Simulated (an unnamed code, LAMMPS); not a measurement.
# Relaxing glassy 57SiO2-36ZnO-7P2O5 (mol %) (128 atoms), part 2 of 3

Aim: bring glassy 57SiO2-36ZnO-7P2O5 (mol %) (128 atoms) to a nearby minimum of the energy and see what moves.

unnamed code; Kohn-Sham DFT, PBE, PAW (set soft_2), plane waves.

The cell: 25 Si, 16 Zn, 6 P and 81 O. The quench rate of 25 K/ps is many orders above laboratory rates. The starting topology of bonds comes from the classical model. The Brillouin zone is sampled at Γ only, in a cell whose shortest periodic width is 12 Å.

So far. Step 3 (Single point at the start): Neighbours are counted within 2.16 Å (O-Si), 2.50 Å (O-Zn), 1.98 Å (O-P).

**4. Relaxation**

With the cell held, the atoms are moved downhill towards a nearby minimum.

Input file input.yaml:

```yaml
crystal:
  lattice:
    - [12.1583, 0.0, 0.0]
    - [0.0, 12.1583, 0.0]
    - [0.0, 0.0, 12.1583]
  atoms:
    [... the 128 atom lines of step 3 ...]
kpoints:
  mp_grid: { grid: [1, 1, 1] }
hamiltonian:
  xc: pbe
scf:
  occupations: { method: fermi_dirac, width: 0.025 }
output:
  forces: true
relax:
  f_tol: 0.05
  max_steps: 120
```

On the command line:

```bash
> dft run input.yaml --threads 4 --pin off --max-ram 8192MiB --backend cpu --events-out ev --progress --plain --runs-dir out
```

Numbers of over 12 decimals in the logs are rounded to 6 here.

Output:

```text
[...]
Crystal: 128 atoms, lattice volume = 1797.292 Å³
Basis set: ecut = 420 eV, 35033 PW (Γ), exchange–correlation on 180×180×180 points (8 copies of the dense FFT grid, shifted against one another)
Bands: 532, of which v1, the nominal top of the filled ones, is band 404 counted from 1 (403 counted from 0)
Symmetry: 1 space group operations
[...]
k-points: 1
[...]
SCF iter   1: F=—  HF=-119574.097308 eV  |F-HF|=—  |Δ(HF+E_count)|=         —  Δρ=3.10e-3  dr2=4.23e-1  ethr=1.77e-3  ⟨swp⟩=6.0  Hψ=2448  notcnv=0  defer=105
[...]
SCF iter   7: F=-119573.979885 eV  HF=-119573.979901 eV  |F-HF|=1.59e-5  |Δ(HF+E_count)|=   1.59e-5  Δρ=4.30e-5  dr2=3.05e-5  ethr=7.74e-9  ⟨swp⟩=4.0  Hψ=1664  notcnv=0
SCF 1 converged in 7 iterations: F = -119573.979885 eV  dr2 = 3.05e-5
[...]
relax step   1: F+E_penalty+E_count = -119573.97988529 eV  Δ(F+E_penalty+E_count) = +0.000e0 eV  max|allowed force component| = 4.746e0 eV/Å  Δτ_max = 0.0000 Å  (7 SCF iters, dr2 threshold 6.25e-5 eV, accepted)
[...]
relax step   2: F+E_penalty+E_count = -119579.27866302 eV  Δ(F+E_penalty+E_count) = -5.299e0 eV  max|allowed force component| = 3.294e0 eV/Å  Δτ_max = 0.1045 Å  (7 SCF iters, dr2 threshold 1.00e-4 eV, accepted)
[...]
relax step   3: F+E_penalty+E_count = -119583.51962057 eV  Δ(F+E_penalty+E_count) = -4.241e0 eV  max|allowed force component| = 8.423e-1 eV/Å  Δτ_max = 0.1985 Å  (8 SCF iters, dr2 threshold 1.00e-4 eV, accepted)
relax step   4: F+E_penalty+E_count = -119584.39159611 eV  Δ(F+E_penalty+E_count) = -8.720e-1 eV  max|allowed force component| = 4.833e-1 eV/Å  Δτ_max = 0.2000 Å  (8 SCF iters, dr2 threshold 4.64e-5 eV, accepted)
relax step   5: F+E_penalty+E_count = -119584.66129523 eV  Δ(F+E_penalty+E_count) = -2.697e-1 eV  max|allowed force component| = 6.262e-1 eV/Å  Δτ_max = 0.1792 Å  (8 SCF iters, dr2 threshold 1.53e-5 eV, accepted)
relax step   6: F+E_penalty+E_count = -119584.87087479 eV  Δ(F+E_penalty+E_count) = -2.096e-1 eV  max|allowed force component| = 2.265e-1 eV/Å  Δτ_max = 0.2000 Å  (7 SCF iters, dr2 threshold 1.00e-4 eV, accepted)
relax step   7: F+E_penalty+E_count = -119584.94568337 eV  Δ(F+E_penalty+E_count) = -7.481e-2 eV  max|allowed force component| = 2.174e-1 eV/Å  Δτ_max = 0.2000 Å  (8 SCF iters, dr2 threshold 6.71e-6 eV, accepted)
relax step   8: F+E_penalty+E_count = -119584.98484976 eV  Δ(F+E_penalty+E_count) = -3.917e-2 eV  max|allowed force component| = 1.512e-1 eV/Å  Δτ_max = 0.0442 Å  (7 SCF iters, dr2 threshold 6.18e-6 eV, accepted)
relax step   9: F+E_penalty+E_count = -119584.97382028 eV  Δ(F+E_penalty+E_count) = +1.103e-2 eV  max|allowed force component| = 5.745e-1 eV/Å  Δτ_max = 0.2000 Å  (8 SCF iters, dr2 threshold 1.10e-5 eV, rejected (line search))
relax step  10: F+E_penalty+E_count = -119585.04272378 eV  Δ(F+E_penalty+E_count) = -5.787e-2 eV  max|allowed force component| = 1.129e-1 eV/Å  Δτ_max = 0.1000 Å  (11 SCF iters, accepted)
relax step  11: F+E_penalty+E_count = -119585.07071286 eV  Δ(F+E_penalty+E_count) = -2.799e-2 eV  max|allowed force component| = 1.413e-1 eV/Å  Δτ_max = 0.0958 Å  (8 SCF iters, dr2 threshold 6.16e-6 eV, accepted)
relax step  12: F+E_penalty+E_count = -119585.10840279 eV  Δ(F+E_penalty+E_count) = -3.769e-2 eV  max|allowed force component| = 2.548e-1 eV/Å  Δτ_max = 0.1500 Å  (7 SCF iters, dr2 threshold 1.11e-5 eV, accepted)
relax step  13: F+E_penalty+E_count = -119585.17234255 eV  Δ(F+E_penalty+E_count) = -6.394e-2 eV  max|allowed force component| = 3.304e-1 eV/Å  Δτ_max = 0.1957 Å  (7 SCF iters, dr2 threshold 6.49e-5 eV, accepted)
relax step  14: F+E_penalty+E_count = -119585.22172337 eV  Δ(F+E_penalty+E_count) = -4.938e-2 eV  max|allowed force component| = 2.867e-1 eV/Å  Δτ_max = 0.1949 Å  (7 SCF iters, dr2 threshold 1.00e-4 eV, accepted)
relax step  15: F+E_penalty+E_count = -119585.27273607 eV  Δ(F+E_penalty+E_count) = -5.101e-2 eV  max|allowed force component| = 1.996e-1 eV/Å  Δτ_max = 0.2000 Å  (7 SCF iters, dr2 threshold 6.19e-5 eV, accepted)
relax step  16: F+E_penalty+E_count = -119585.27926550 eV  Δ(F+E_penalty+E_count) = -6.529e-3 eV  max|allowed force component| = 2.050e-1 eV/Å  Δτ_max = 0.0735 Å  (6 SCF iters, dr2 threshold 1.93e-5 eV, accepted)
relax step  17: F+E_penalty+E_count = -119585.25237438 eV  Δ(F+E_penalty+E_count) = +2.689e-2 eV  max|allowed force component| = 3.072e-1 eV/Å  Δτ_max = 0.2000 Å  (7 SCF iters, dr2 threshold 2.04e-5 eV, rejected (line search))
relax step  18: F+E_penalty+E_count = -119585.29217501 eV  Δ(F+E_penalty+E_count) = -1.291e-2 eV  max|allowed force component| = 6.664e-2 eV/Å  Δτ_max = 0.0520 Å  (10 SCF iters, accepted)
relax step  19: F+E_penalty+E_count = -119585.29720791 eV  Δ(F+E_penalty+E_count) = -5.033e-3 eV  max|allowed force component| = 5.109e-2 eV/Å  Δτ_max = 0.0392 Å  (9 SCF iters, accepted)
relax step  20: F+E_penalty+E_count = -119585.29336068 eV  Δ(F+E_penalty+E_count) = +3.847e-3 eV  max|allowed force component| = 1.180e-1 eV/Å  Δτ_max = 0.0583 Å  (9 SCF iters, rejected (line search))
[...]
relax step  21: F+E_penalty+E_count = -119585.29876899 eV  Δ(F+E_penalty+E_count) = -1.561e-3 eV  max|allowed force component| = 1.686e-2 eV/Å  Δτ_max = 0.0160 Å  (9 SCF iters, accepted)
SCF converged after 9 iterations
Free energy (F): -119585.298769 eV
[...]
Internal energy: -119585.298769 eV  (E = F + TS)
E sigma→0 (E₀):  -119585.298769 eV
Fermi energy:    4.551553 eV
[...]
--- Forces (eV/Å), atoms counted from 1 ---
  atom   1  Si     0.00074934    -0.00031471     0.00036776
  atom   2  Si     0.00676867    -0.00403940    -0.00365109
  atom   3  Si     0.00461992     0.00343209     0.00147235
  atom   4  Si    -0.00185662    -0.00188506    -0.00081310
  atom   5  Si    -0.00884742     0.00424113    -0.00996839
  atom   6  Si    -0.00721148     0.00079535     0.00686372
  atom   7  Si    -0.00351975     0.00111974     0.00154093
  atom   8  Si    -0.00025036     0.00660163     0.01058563
  atom   9  Si     0.00298477    -0.00032053     0.00688779
  atom  10  Si    -0.00145276    -0.00142484    -0.00713281
  atom  11  Si     0.00140503     0.00269256     0.00358260
  atom  12  Si     0.00318353     0.00398713     0.00483342
  atom  13  Si    -0.00143838     0.00089433    -0.00479250
  atom  14  Si     0.00087443    -0.00691899    -0.01348016
[...]
atom 127  O      0.00304255    -0.00129774    -0.00201460
  atom 128  O     -0.01036629     0.00135240     0.01186787
  max |Σ_I F_I| component: 6.53e-5 eV/Å
--- Relaxed structure (21 steps of the walk, 18 accepted, 0 SCFs on fresh bases) ---
  F+E_penalty+E_count = -119585.29876899 eV   max|allowed force component| = 1.686e-2 eV/Å
  atoms:
    - { symbol: Si, position: [0.053261, 0.308314, 0.566043] }
    - { symbol: Si, position: [0.821135, 0.364209, 0.662075] }
    - { symbol: Si, position: [0.325216, 0.402602, 0.816964] }
    - { symbol: Si, position: [0.559607, 0.588232, 0.443268] }
[...]
- { symbol: O, position: [0.270626, 0.453379, 0.185387] }
```

Run time: 7.7 min. Hardware: 4 threads of Arm Neoverse V2, shared host; peak memory 2.7 GiB; 30 min of CPU time.

Relaxation path:

```
step  energy less that of the first step (eV)  largest force component (eV/Å)
   1                                   0.0000                          4.7465
   2                                  -5.2988                          3.2937
   3                                  -9.5397                          0.8423
   4                                 -10.4117                          0.4833
   5                                 -10.6814                          0.6262
   6                                 -10.8910                          0.2265
   7                                 -10.9658                          0.2174
   8                                 -11.0050                          0.1512
   9                                 -10.9939                          0.5745
  10                                 -11.0628                          0.1129
  11                                 -11.0908                          0.1413
  12                                 -11.1285                          0.2548
  13                                 -11.1925                          0.3304
  14                                 -11.2418                          0.2867
  15                                 -11.2929                          0.1996
  16                                 -11.2994                          0.2050
  17                                 -11.2725                          0.3072
  18                                 -11.3123                          0.0666
  19                                 -11.3173                          0.0511
  20                                 -11.3135                          0.1181
  21                                 -11.3189                          0.0169
```

Relaxation steps 9, 17, 20 were tried and not accepted.

The atoms that moved most (Å):

```
atom      dx      dy      dz  length
Zn34  -0.590  -0.336  -0.988   1.199
 O88   0.244  -0.115   0.814   0.858
 O56  -0.337  -0.642   0.362   0.810
O115  -0.106  -0.741   0.089   0.754
Zn40  -0.428   0.421  -0.454   0.752
Zn33  -0.064   0.601   0.227   0.646
 O93   0.035   0.415   0.473   0.630
 O76   0.111  -0.013   0.513   0.525
```

The relaxation changed the energy by -88.4 meV/atom, and atoms moved by 0.34 Å r.m.s., 1.2 Å at most.

**5. Structure statistics after relaxation**

Bonds before and after, by the cutoffs listed below:

```
pair  bonds before  bonds after  mean before (Å)  mean after (Å)  spread before (Å)  spread after (Å)
O-Si           100          100            1.616           1.638              0.062             0.031
O-Zn            65           64            2.037           2.016              0.118             0.126
 O-P            24           24            1.526           1.554              0.027             0.035
```

Density 2.98 g/cm³, 14.04 Å³ an atom.

Pair distribution functions g(r), in bins of 0.2 Å:

```
r (Å)  total   O-O   O-Si  O-Zn    O-P  Si-Si  Si-Zn
 1.40   0.12  0.00   0.00  0.00   2.03   0.00   0.00
 1.60   3.91  0.00  12.76  0.00  12.75   0.00   0.00
 1.80   0.40  0.00   0.47  1.75   0.00   0.00   0.00
 2.00   0.90  0.00   0.00  5.67   0.00   0.00   0.00
 2.20   0.17  0.00   0.00  1.06   0.00   0.00   0.00
 2.40   0.18  0.32   0.00  0.29   0.00   0.00   0.00
 2.60   1.72  4.14   0.00  0.16   0.00   0.00   0.25
 2.80   0.81  1.86   0.00  0.00   0.00   0.28   0.22
 3.00   0.64  0.59   0.08  0.48   0.00   3.24   1.95
 3.20   0.92  0.72   0.24  0.54   0.57   3.65   3.53
 3.40   1.03  1.02   0.82  1.15   0.51   0.00   2.48
 3.60   0.86  0.68   1.21  1.01   1.47   0.00   0.27
 3.80   0.98  0.85   1.44  1.06   1.44   0.16   0.50
 4.00   1.15  0.74   2.02  1.23   1.77   0.14   0.45
 4.20   1.11  0.64   1.80  1.29   2.01   0.13   1.01
 4.40   1.02  0.71   1.06  1.93   0.98   1.07   0.74
 4.60   0.99  0.86   0.87  1.30   0.98   1.72   1.44
 4.80   1.08  1.31   0.90  0.72   0.82   1.20   1.39
 5.00   1.18  1.69   0.67  0.86   1.06   1.46   0.78
 5.20   1.10  1.41   0.72  0.72   0.38   1.44   1.19
 5.40   1.02  1.10   0.97  0.79   0.75   1.57   1.05
 5.60   0.82  0.85   0.75  0.65   1.02   0.88   1.09
 5.80   0.88  0.82   0.84  1.00   0.96   1.29   0.85
 6.00   0.97  0.92   1.03  0.97   1.06   0.51   1.25
```

Bonds by pair of elements; cutoffs follow the first minimum of g(r), held within bounds set by covalent radii, and pairs that aren't listed don't count as bonded:

```
pair A-B  cutoff (Å)  bonds  mean length (Å)  spread (Å)  shortest (Å)  B about A  A about B
    O-Si        2.08    100             1.64       0.031          1.56       1.24          4
    O-Zn         2.5     64             2.02       0.126          1.82       0.79          4
     O-P        1.98     24             1.55       0.035          1.49      0.296          4
```

How many atoms have how many bonded neighbours:

```
element  mean   2   3   4  5
      O  2.32  56  24   1  0
      P     4   0   0   6  0
     Si     4   0   0  25  0
     Zn     4   0   1  14  1
```

Bond angles, per cent of each kind in bins of 5°:

```
angle (°)  O-Si-O  O-Zn-O  Si-O-Zn  O-P-O  Si-O-Si
    70–75     0.0     2.1      0.0    0.0      0.0
    75–80     0.0     3.1      0.0    0.0      0.0
    80–85     0.0     7.2      0.0    0.0      0.0
    85–90     0.0     9.3      0.0    0.0      0.0
    90–95     0.7    10.3      5.8    0.0      0.0
   95–100     0.7     7.2      1.9    2.8      0.0
  100–105    13.3    10.3      3.9    8.3      0.0
  105–110    41.3     6.2      1.9   41.7      0.0
  110–115    36.0    10.3      7.7   41.7      0.0
  115–120     7.3     6.2     17.3    5.6      3.3
  120–125     0.7     6.2     19.2    0.0      0.0
  125–130     0.0     6.2      5.8    0.0      6.7
  130–135     0.0     6.2     15.4    0.0     10.0
  135–140     0.0     1.0      1.9    0.0     26.7
  140–145     0.0     2.1      5.8    0.0      3.3
  145–150     0.0     2.1      5.8    0.0     16.7
  150–155     0.0     2.1      5.8    0.0     10.0
  155–160     0.0     0.0      0.0    0.0     10.0
  160–165     0.0     0.0      1.9    0.0      6.7
  165–170     0.0     2.1      0.0    0.0      6.7
```

Bond angles (no mean is given where the spread exceeds 20°):

```
  angle  count  mean (°)  spread (°)
 O-Si-O    150       109         4.3
 O-Zn-O     97         -           -
Si-O-Zn     52       125        16.2
  O-P-O     36       109         4.3
Si-O-Si     30       144        12.6
```

Oxygen atoms by the number of network formers (Si, P, Ge, B, Al, As, Ga) bound to them:

```
network formers bound to O  O atoms  per cent
                         0        0         0
                         1       38      46.9
                         2       43      53.1
```

Network units: each former by its oxygen neighbours and how many of them bridge to another former:

```
former  O neighbours  bridging O  atoms
    Si             4           2      9
    Si             4           3      9
    Si             4           4      7
     P             4           1      1
     P             4           2      3
     P             4           3      2
```

Bond length by coordination (bonds to H left out):

```
element  coordination  atoms  mean bond length (Å)
      O             2     56                  1.66
      O             3     24                  1.88
      O             4      1                  2.01
     Zn             3      1                  1.92
     Zn             4     14                  2.02
     Zn             5      1                  2.06
```

Rings of the network by King's shortest-path rule, up to 12 atoms, one path for each pair of neighbours; H, halogens, alkali and alkaline-earth atoms are left out, and the last column divides by all other atoms, bonded or not:

```
ring size (atoms)  rings  per network atom
                4     11             0.086
                6      6             0.047
                8     27             0.211
               10     49             0.383
               12     27             0.211
```

For some of the pairs, g(r) has its first main peak near 2.6 Å (O-O), 1.6 Å (O-Si), 2.0 Å (O-Zn), 1.5 Å (O-P), 3.1 Å (Si-Si) and 3.1 Å (Si-Zn). With the cutoffs above, 69 % of O atoms have 2, all P atoms have 4, all Si atoms have 4 and 88 % of Zn atoms have 4 bonded neighbours. The O-Si-O angle averages 109° with a spread of 4°. Counting bonds to Si and P alone, not to Zn, 53 % of the oxygens join two of these atoms and 47 % one. Rings of 10 atoms are the most common (41 % of those counted); sizes run from 4 to 12, where the search stops.

(Continued in part 3 of 3.)

[Logs are printed without paths, hosts, clocks, repeated set-up lines and the standing remarks that a program may print on its own settings, such as how far it seeks lower states.]

[Hosts, paths, dates, database ids (printed as entryN), source tags and the programs' standing remarks are cut or masked in the printed files.]
